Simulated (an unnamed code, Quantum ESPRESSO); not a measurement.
# Tuning the work function of Rh(111), part 5 of 7

Aim: how a monolayer of each of several elements shifts the work function of Rh(111).

Quantum ESPRESSO 7.5; plane-wave DFT, LDA, GBRV ultrasoft pseudopotentials; geometry by the unnamed code with PAW datasets.

So far. Step 8 (Ground state, Ag overlayer): The covered face stands at 5.15 eV against 5.57 eV when clean. Step 8 (Ground state, Ag overlayer): Inside the slab this potential holds the local part of the pseudopotentials, which can be repulsive at the nuclei; only its value in the vacuum has a meaning of its own.

**9. Projections on atomic orbitals, Ag overlayer**

Ag.pdos.in reads:

```
&projwfc
  prefix = 'Ag.esm'
  outdir = './out'
  filpdos = 'Ag.pdos'
  Emin = -13.348
  Emax = -1.348
  DeltaE = 0.1
  ngauss = 0
  degauss = 0.01
/
```

On the command line:

```sh
> OMP_NUM_THREADS=1 mpirun -n 4 projwfc.x -in Ag.pdos.in > Ag.pdos.out
```

Numbers of over 12 decimals in the logs are rounded to 6 here.

The program printed:

```text
[banner, memory and clock lines left out]
Program PROJWFC v.7.5 starts

          URL

     ./out/Ag.esm.save/

     IMPORTANT: XC functional enforced from input :
     Exchange-correlation= PZ
                           (   1   1   0   0   0   0   0)
     Any further DFT definition will be discarded
     Please, verify this is what you really want

     negative rho (up, down):  2.928E-01 0.000E+00

     Gaussian broadening (read from input): ngauss,degauss=   0    0.010000

     Calling projwave ....
     one sub-group per band group will be used

     linear algebra parallelized on   4 procs

  Problem Sizes
  natomwfc =           73
  nx       =           37
  nbnd     =           56
  nkstot   =           19
  npwx     =         1329
  nkb      =          133

     Atomic states used for projection
     (read from pseudopotential files):

     state #   1: atom   1 (Rh ), wfc  1 (l=1 m= 1)
     state #   2: atom   1 (Rh ), wfc  1 (l=1 m= 2)
     state #   3: atom   1 (Rh ), wfc  1 (l=1 m= 3)
     state #   4: atom   1 (Rh ), wfc  2 (l=2 m= 1)
     state #   5: atom   1 (Rh ), wfc  2 (l=2 m= 2)
     state #   6: atom   1 (Rh ), wfc  2 (l=2 m= 3)
     state #   7: atom   1 (Rh ), wfc  2 (l=2 m= 4)
     state #   8: atom   1 (Rh ), wfc  2 (l=2 m= 5)
     state #   9: atom   1 (Rh ), wfc  3 (l=0 m= 1)
     state #  10: atom   1 (Rh ), wfc  4 (l=1 m= 1)
     state #  11: atom   1 (Rh ), wfc  4 (l=1 m= 2)
     state #  12: atom   1 (Rh ), wfc  4 (l=1 m= 3)
     state #  13: atom   2 (Rh ), wfc  1 (l=1 m= 1)
     state #  14: atom   2 (Rh ), wfc  1 (l=1 m= 2)
     state #  15: atom   2 (Rh ), wfc  1 (l=1 m= 3)
     state #  16: atom   2 (Rh ), wfc  2 (l=2 m= 1)
     state #  17: atom   2 (Rh ), wfc  2 (l=2 m= 2)
     state #  18: atom   2 (Rh ), wfc  2 (l=2 m= 3)
     state #  19: atom   2 (Rh ), wfc  2 (l=2 m= 4)
     state #  20: atom   2 (Rh ), wfc  2 (l=2 m= 5)
     state #  21: atom   2 (Rh ), wfc  3 (l=0 m= 1)
     state #  22: atom   2 (Rh ), wfc  4 (l=1 m= 1)
     state #  23: atom   2 (Rh ), wfc  4 (l=1 m= 2)
     state #  24: atom   2 (Rh ), wfc  4 (l=1 m= 3)
     state #  25: atom   3 (Rh ), wfc  1 (l=1 m= 1)
     state #  26: atom   3 (Rh ), wfc  1 (l=1 m= 2)
     state #  27: atom   3 (Rh ), wfc  1 (l=1 m= 3)
     state #  28: atom   3 (Rh ), wfc  2 (l=2 m= 1)
     state #  29: atom   3 (Rh ), wfc  2 (l=2 m= 2)
     state #  30: atom   3 (Rh ), wfc  2 (l=2 m= 3)
     state #  31: atom   3 (Rh ), wfc  2 (l=2 m= 4)
     state #  32: atom   3 (Rh ), wfc  2 (l=2 m= 5)
     state #  33: atom   3 (Rh ), wfc  3 (l=0 m= 1)
     state #  34: atom   3 (Rh ), wfc  4 (l=1 m= 1)
     state #  35: atom   3 (Rh ), wfc  4 (l=1 m= 2)
     state #  36: atom   3 (Rh ), wfc  4 (l=1 m= 3)
     state #  37: atom   4 (Rh ), wfc  1 (l=1 m= 1)
     state #  38: atom   4 (Rh ), wfc  1 (l=1 m= 2)
     state #  39: atom   4 (Rh ), wfc  1 (l=1 m= 3)
     state #  40: atom   4 (Rh ), wfc  2 (l=2 m= 1)
     state #  41: atom   4 (Rh ), wfc  2 (l=2 m= 2)
     state #  42: atom   4 (Rh ), wfc  2 (l=2 m= 3)
     state #  43: atom   4 (Rh ), wfc  2 (l=2 m= 4)
     state #  44: atom   4 (Rh ), wfc  2 (l=2 m= 5)
     state #  45: atom   4 (Rh ), wfc  3 (l=0 m= 1)
     state #  46: atom   4 (Rh ), wfc  4 (l=1 m= 1)
     state #  47: atom   4 (Rh ), wfc  4 (l=1 m= 2)
     state #  48: atom   4 (Rh ), wfc  4 (l=1 m= 3)
     state #  49: atom   5 (Rh ), wfc  1 (l=1 m= 1)
     state #  50: atom   5 (Rh ), wfc  1 (l=1 m= 2)
     state #  51: atom   5 (Rh ), wfc  1 (l=1 m= 3)
     state #  52: atom   5 (Rh ), wfc  2 (l=2 m= 1)
     state #  53: atom   5 (Rh ), wfc  2 (l=2 m= 2)
     state #  54: atom   5 (Rh ), wfc  2 (l=2 m= 3)
     state #  55: atom   5 (Rh ), wfc  2 (l=2 m= 4)
     state #  56: atom   5 (Rh ), wfc  2 (l=2 m= 5)
     state #  57: atom   5 (Rh ), wfc  3 (l=0 m= 1)
     state #  58: atom   5 (Rh ), wfc  4 (l=1 m= 1)
     state #  59: atom   5 (Rh ), wfc  4 (l=1 m= 2)
     state #  60: atom   5 (Rh ), wfc  4 (l=1 m= 3)
     state #  61: atom   6 (Ag ), wfc  1 (l=0 m= 1)
     state #  62: atom   6 (Ag ), wfc  2 (l=1 m= 1)
     state #  63: atom   6 (Ag ), wfc  2 (l=1 m= 2)
     state #  64: atom   6 (Ag ), wfc  2 (l=1 m= 3)
     state #  65: atom   6 (Ag ), wfc  3 (l=2 m= 1)
     state #  66: atom   6 (Ag ), wfc  3 (l=2 m= 2)
     state #  67: atom   6 (Ag ), wfc  3 (l=2 m= 3)
     state #  68: atom   6 (Ag ), wfc  3 (l=2 m= 4)
     state #  69: atom   6 (Ag ), wfc  3 (l=2 m= 5)
     state #  70: atom   6 (Ag ), wfc  4 (l=0 m= 1)
     state #  71: atom   6 (Ag ), wfc  5 (l=1 m= 1)
     state #  72: atom   6 (Ag ), wfc  5 (l=1 m= 2)
     state #  73: atom   6 (Ag ), wfc  5 (l=1 m= 3)

[... projections of each state ...]
Lowdin Charges:

     Atom #   1: total charge =  14.9782, s =  0.3494,
     Atom #   1: total charge =  14.9782, p =  6.7958, pz=  2.1902, px=  2.3028, py=  2.3028,
     Atom #   1: total charge =  14.9782, d =  7.8330, dz2=  1.5499, dxz=  1.6416, dyz=  1.6416, dx2-y2=  1.4999, dxy=  1.4999,
     Atom #   2: total charge =  14.9965, s =  0.2958,
     Atom #   2: total charge =  14.9965, p =  6.9500, pz=  2.3233, px=  2.3134, py=  2.3134,
     Atom #   2: total charge =  14.9965, d =  7.7507, dz2=  1.5152, dxz=  1.5695, dyz=  1.5695, dx2-y2=  1.5482, dxy=  1.5482,
     Atom #   3: total charge =  14.9859, s =  0.2934,
     Atom #   3: total charge =  14.9859, p =  6.9314, pz=  2.3124, px=  2.3095, py=  2.3095,
     Atom #   3: total charge =  14.9859, d =  7.7611, dz2=  1.4779, dxz=  1.5909, dyz=  1.5909, dx2-y2=  1.5507, dxy=  1.5507,
     Atom #   4: total charge =  14.9826, s =  0.2942,
     Atom #   4: total charge =  14.9826, p =  6.9364, pz=  2.3135, px=  2.3114, py=  2.3114,
     Atom #   4: total charge =  14.9826, d =  7.7521, dz2=  1.5012, dxz=  1.5802, dyz=  1.5802, dx2-y2=  1.5453, dxy=  1.5453,
     Atom #   5: total charge =  15.0278, s =  0.2937,
     Atom #   5: total charge =  15.0278, p =  6.9096, pz=  2.2924, px=  2.3086, py=  2.3086,
     Atom #   5: total charge =  15.0278, d =  7.8245, dz2=  1.5395, dxz=  1.6352, dyz=  1.6352, dx2-y2=  1.5074, dxy=  1.5074,
     Atom #   6: total charge =  18.9593, s =  2.4085,
     Atom #   6: total charge =  18.9593, p =  6.8628, pz=  2.1956, px=  2.3336, py=  2.3336,
     Atom #   6: total charge =  18.9593, d =  9.6880, dz2=  1.9485, dxz=  1.9499, dyz=  1.9499, dx2-y2=  1.9198, dxy=  1.9198,
     Spilling Parameter:   0.0007

Note: The following floating-point exceptions are signalling: IEEE_DIVIDE_BY_ZERO IEEE_UNDERFLOW_FLAG IEEE_DENORMAL
Note: The following floating-point exceptions are signalling: IEEE_DIVIDE_BY_ZERO IEEE_UNDERFLOW_FLAG IEEE_DENORMAL
Note: The following floating-point exceptions are signalling: IEEE_DIVIDE_BY_ZERO IEEE_UNDERFLOW_FLAG IEEE_DENORMAL
Note: The following floating-point exceptions are signalling: IEEE_DIVIDE_BY_ZERO IEEE_UNDERFLOW_FLAG IEEE_DENORMAL
```

Read from the output:

```
spilling of the projection : 7.00e-4
```

Projected DOS an atom over height of the atomic layer and energy from the Fermi level. Columns are the atomic layers from the bottom up.

Ten even steps from '0' (0.01 states/eV) to '9' (3.49 states/eV), each cell a mean:
```
111120
455530
543451
533340
542451
535340
423341
533451
645453
565643
344439
333339
333349
343436
454546
255537
134325
001004
000001
000000
000000
000000
```
Columns: height of the atomic layer (Å) from -5.63 to 5.63 (not evenly spaced); rows upwards: energy from the Fermi level (eV) from -8.00 to 1.10.

The atomic orbitals miss 0.1 % of the occupied states; for empty states the projections can miss much more.

**10. Geometry from the unnamed code, Au overlayer**

Level of this step: plane-wave DFT, PBE, unnamed-code PAW (unnamed code).

System of this step: Rh(111), 5 layers, one monolayer of Au on fcc sites. The cell holds 6 atoms: 5 Rh and 1 Au. Its edges and angles: a = 2.687 Å, b = 2.687 Å, c = 27.776 Å, α = 90.0°, β = 90.0°, γ = 60.0°. It derives from Rh. Vacuum lies along c.

input.yaml reads:

```yaml
crystal:
  lattice:
    - [2.6870057685, 0.0, 0.0]
    - [1.3435028843, 2.3270152556, 0.0]
    - [0.0, 0.0, 27.7757240917]
  atoms:
    - { symbol: Rh, position: [0.6666666667, 0.6666666667, 0.2988220927] }
    - { symbol: Rh, position: [0.0, 0.0, 0.3778094493] }
    - { symbol: Rh, position: [0.3333333333, 0.3333333333, 0.4567968059] }
    - { symbol: Rh, position: [0.6666666667, 0.6666666667, 0.5357841624] }
    - { symbol: Rh, position: [0.0, 0.0, 0.614771519] }
    - { symbol: Au, position: [0.3333333333, 0.3333333333, 0.6978256359] }
kpoints:
  mp_grid: { grid: [12, 12, 1] }
hamiltonian:
  xc: pbe
scf:
  occupations: { method: fermi_dirac, width: 0.1 }
  convergence: { dr2_threshold: 1.0e-08 }
efield:
  axis: 3
  dipole_correction: true
  ramp_position: 0.97
  ramp_width: 0.04
relax:
  f_tol: 0.01
  constraints: [{ sites: [0, 1, 2] }]
output:
  write_potential: true
  write_density: true
  volumetric_format: npy
```

On the command line:

```sh
> dft run input.yaml --threads 4 --pin off --max-ram 8192MiB --backend cpu --events-out ev --progress --plain --runs-dir out
```

The program printed:

```text
[...]
Crystal: 6 atoms, lattice volume = 173.673 Å³
Basis set: ecut = 420 eV, 3459 PW (Γ), exchange–correlation on 36×36×384 points (8 copies of the dense FFT grid, shifted against one another)
Bands: 63, of which v1, the nominal top of the filled ones, is band 52 counted from 1 (51 counted from 0)
Symmetry: 6 space group operations
[...]
F+E_penalty+E_count = -45162.51345791 eV   max|allowed force component| = 1.356e-3 eV/Å
  atoms:
    - { symbol: Rh, position: [0.666667, 0.666667, 0.298822] }
    - { symbol: Rh, position: [0.0, 0.0, 0.3778094493] }
    - { symbol: Rh, position: [0.333333, 0.333333, 0.4567968059] }
    - { symbol: Rh, position: [0.666667, 0.666667, 0.536948] }
    - { symbol: Rh, position: [0, 0, 0.615647] }
    - { symbol: Au, position: [0.333333, 0.333333, 0.705697] }
[key lines of the parts left out:]
SCF converged after 8 iterations
Free energy (F): -45162.513458 eV
Fermi energy:    8.241723 eV
Dipole field:    D = -0.001278 V/Å  (p = -0.001226 e·Å, saw-weighted, corrected)
Work function:   Φ+ = 5.2002 eV   Φ− = 5.1647 eV
```

Wall time 13 s (4 threads); peak memory 0.78 GiB.

Relaxation path:

```
step  energy less that of the first step (eV)  largest force component (eV/Å)
   1                                   0.0000                          0.9503
   2                                  -0.0762                          0.3268
   3                                  -0.0835                          0.0733
   4                                  -0.0842                          0.0014
```

The atoms that moved most (Å):

```
atom     dx     dy     dz  length
 Au6  0.000  0.000  0.219   0.219
 Rh4  0.000  0.000  0.032   0.032
 Rh5  0.000  0.000  0.024   0.024
```

The relaxed structure:

```xyz
6
Lattice="2.6870 0.0000 0.0000 1.3435 2.3270 0.0000 0.0000 0.0000 27.7757" Properties=species:S:1:pos:R:3
Rh    2.6870    1.5513    8.3000
Rh    0.0000    0.0000   10.4939
Rh    1.3435    0.7757   12.6879
Rh    2.6870    1.5513   14.9141
Rh    0.0000    0.0000   17.1000
Au    1.3435    0.7757   19.6013
```

The relaxation lowers the energy by 14 meV an atom. Held were the atoms numbered 1, 2 and 3; the forces quoted are those on the free ones.

Numbers from this step:

| Item | Value |
| --- | --- |
| free energy | -45162.5135 eV |
| energy at zero smearing | -45162.3748 eV |
| smearing term TS | 0.2773 eV |
| Fermi energy | 8.242 eV |
| work function of the upper face | 5.200 eV |
| work function of the lower face | 5.165 eV |
| dipole along the normal | -0.001226 e·Å |

**11. SCF with pw.x, Au overlayer**

Level of this step: plane-wave DFT, LDA, GBRV ultrasoft pseudopotentials (Quantum ESPRESSO 7.5).

Au.esm.in reads:

```
&control
  prefix = 'Au.esm'
  outdir = './out'
  pseudo_dir = './pseudo'
  calculation = 'scf'
  tprnfor = .true.
/
&system
  ibrav = 0
  nat = 6
  ntyp = 2
  ecutwfc = 40
  ecutrho = 200
  occupations = 'smearing'
  smearing = 'mv'
  degauss = 0.02
  assume_isolated = 'esm'
  esm_bc = 'bc1'
/
&electrons
  conv_thr = 1e-07
  mixing_beta = 0.4
  electron_maxstep = 120
  mixing_mode = 'local-TF'
/
ATOMIC_SPECIES
  Rh  102.9055  rh_lda_v1.4.uspp.F.UPF
  Au  196.9666  au_lda_v1.uspp.F.UPF
CELL_PARAMETERS angstrom
  2.68700576847903 -0.00000000002887 0.00000000000000
  1.34350288426451 2.32701525560373 0.00000000000000
  0.00000000000000 0.00000000000000 27.77572409170000
ATOMIC_POSITIONS crystal
  Rh  0.666666666667 0.666666666667 -0.203437695169
  Rh  0.000000000000 0.000000000000 -0.124450338569
  Rh  0.333333333333 0.333333333333 -0.045462981969
  Rh  0.666666666667 0.666666666667 0.034688034850
  Rh  0.000000000000 0.000000000000 0.113387265808
  Au  0.333333333333 0.333333333333 0.203437695169
K_POINTS automatic
  12 12 1 0 0 0
```

On the command line:

```sh
> OMP_NUM_THREADS=1 mpirun -n 4 pw.x -nk 4 -in Au.esm.in > Au.esm.out
```

The program printed:

```text
[banner, memory and clock lines left out]
Program PWSCF v.7.5 starts

          URL

     Message from routine setup:
     using ibrav=0 with symmetry is DISCOURAGED, use correct ibrav instead

     G-vector sticks info

     bravais-lattice index     =            0
     lattice parameter (alat)  =       5.0777  a.u.
     unit-cell volume          =    1172.0060 (a.u.)^3
     number of atoms/cell      =            6
     number of atomic types    =            2
     number of electrons       =        86.00
     number of Kohn-Sham states=           52
     kinetic-energy cutoff     =      40.0000  Ry
     charge density cutoff     =     200.0000  Ry
     scf convergence threshold =      1.0E-07
     mixing beta               =       0.4000
     number of iterations used =            8  local-TF  mixing
     Exchange-correlation= SLA  PZ   NOGX NOGC
                           (   1   1   0   0   0   0   0)

     Effective Screening Medium Method
     Boundary Conditions: Vacuum-Slab-Vacuum
     total charge in unit cell        =   0.0000
     grid points for fit at edges     =        4

     celldm(1)=   5.077705  celldm(2)=   0.000000  celldm(3)=   0.000000
     celldm(4)=   0.000000  celldm(5)=   0.000000  celldm(6)=   0.000000

     crystal axes: (cart. coord. in units of alat)
               a(1) = (   1.000000  -0.000000   0.000000 )
               a(2) = (   0.500000   0.866025   0.000000 )
               a(3) = (   0.000000   0.000000  10.337054 )

     reciprocal axes: (cart. coord. in units 2 pi/alat)
               b(1) = (  1.000000 -0.577350  0.000000 )
               b(2) = (  0.000000  1.154701 -0.000000 )
               b(3) = ( -0.000000  0.000000  0.096739 )

     PseudoPot. # 1 for Rh read from file:
     ./pseudo/rh_lda_v1.4.uspp.F.UPF
     Pseudo is Ultrasoft + core correction, Zval = 15.0
     Generated by new atomic code, or converted to UPF format
     Using radial grid of  969 points,  7 beta functions with:
                l(1) =   0
                l(2) =   0
                l(3) =   1
                l(4) =   1
                l(5) =   2
                l(6) =   2
                l(7) =   2
     Q(r) pseudized with  8 coefficients,  rinner =    1.200   1.200   1.200
                                                       1.200   1.200

     PseudoPot. # 2 for Au read from file:
     ./pseudo/au_lda_v1.uspp.F.UPF
     Pseudo is Ultrasoft + core correction, Zval = 11.0
     Generated by new atomic code, or converted to UPF format
     Using radial grid of  985 points,  7 beta functions with:
                l(1) =   0
                l(2) =   0
                l(3) =   1
                l(4) =   1
                l(5) =   2
                l(6) =   2
                l(7) =   3
     Q(r) pseudized with  6 coefficients,  rinner =    1.900   1.900   1.900
[...]
iteration #113     ecut=    40.00 Ry     beta= 0.40
     Davidson diagonalization with overlap
     c_bands:  2 eigenvalues not converged
     c_bands:  1 eigenvalues not converged
     ethr =  1.00E-02,  avg # of iterations = 23.5

     negative rho (up, down):  1.526E+00 0.000E+00

     total energy              =    -917.13892646 Ry
     estimated scf accuracy    <    5376.91369693 Ry

     iteration #114     ecut=    40.00 Ry     beta= 0.40
     Davidson diagonalization with overlap
     c_bands:  3 eigenvalues not converged
     c_bands:  2 eigenvalues not converged
     ethr =  1.00E-02,  avg # of iterations = 18.7

     negative rho (up, down):  1.561E+00 0.000E+00

     total energy              =    -967.91546113 Ry
     estimated scf accuracy    <    1100.31466394 Ry

     iteration #115     ecut=    40.00 Ry     beta= 0.40
     Davidson diagonalization with overlap
     c_bands:  1 eigenvalues not converged
     c_bands:  4 eigenvalues not converged
     c_bands:  2 eigenvalues not converged
     c_bands:  3 eigenvalues not converged
     ethr =  1.00E-02,  avg # of iterations = 19.7

     negative rho (up, down):  2.771E+00 0.000E+00

     total energy              =   -1161.02822818 Ry
     estimated scf accuracy    <     878.67020743 Ry

     iteration #116     ecut=    40.00 Ry     beta= 0.40
     Davidson diagonalization with overlap
     ethr =  1.00E-02,  avg # of iterations =  2.1

     negative rho (up, down):  5.123E+00 0.000E+00

     total energy              =   -1205.99340593 Ry
     estimated scf accuracy    <     961.92662629 Ry

     iteration #117     ecut=    40.00 Ry     beta= 0.40
     Davidson diagonalization with overlap
     ethr =  1.00E-02,  avg # of iterations =  9.6

     negative rho (up, down):  5.131E+00 0.000E+00

     total energy              =   -1207.55316500 Ry
     estimated scf accuracy    <    1062.54298902 Ry

     iteration #118     ecut=    40.00 Ry     beta= 0.40
     Davidson diagonalization with overlap
     ethr =  1.00E-02,  avg # of iterations =  1.2

     negative rho (up, down):  3.223E+00 0.000E+00

     total energy              =   -1131.08636263 Ry
     estimated scf accuracy    <    1067.80590758 Ry

     iteration #119     ecut=    40.00 Ry     beta= 0.40
     Davidson diagonalization with overlap
     ethr =  1.00E-02,  avg # of iterations =  7.9

     negative rho (up, down):  7.468E+00 0.000E+00

     total energy              =   -1142.38057481 Ry
     estimated scf accuracy    <     731.60468423 Ry

     iteration #120     ecut=    40.00 Ry     beta= 0.40
     Davidson diagonalization with overlap
     ethr =  1.00E-02,  avg # of iterations = 20.4

     negative rho (up, down):  1.717E+00 0.000E+00

     total energy              =   -1019.73531633 Ry
     estimated scf accuracy    <    1090.69609433 Ry

     End of self-consistent calculation

     convergence NOT achieved after 120 iterations: stopping

     XML data file, charge density

Note: The following floating-point exceptions are signalling: IEEE_DIVIDE_BY_ZERO IEEE_UNDERFLOW_FLAG IEEE_DENORMAL
Note: The following floating-point exceptions are signalling: IEEE_DIVIDE_BY_ZERO IEEE_UNDERFLOW_FLAG IEEE_DENORMAL
Note: The following floating-point exceptions are signalling: IEEE_DIVIDE_BY_ZERO IEEE_UNDERFLOW_FLAG IEEE_DENORMAL
Note: The following floating-point exceptions are signalling: IEEE_DIVIDE_BY_ZERO IEEE_UNDERFLOW_FLAG IEEE_DENORMAL
```

The run ended without convergence. The estimated SCF accuracy went from 2.98e+03 Ry in the first cycle kept to 381 Ry at best and 1.09e+03 Ry in the last.

More iterations help only where the error still falls; otherwise the mixing, the start or the set-up has to change.

[end of part 5 of 7]

[Logs are printed without paths, hosts, clocks, repeated set-up lines and the standing remarks that a program may print on its own settings, such as how far it seeks lower states.]

[Hosts, paths, dates, database ids (printed as entryN), source tags and the programs' standing remarks are cut or masked in the printed files.]

[Maps of the electrostatic potential energy from the unnamed code leave out the sawtooth potential of an applied field or a dipole correction, so their vacuum need not be flat; planar profiles and work functions include it.]
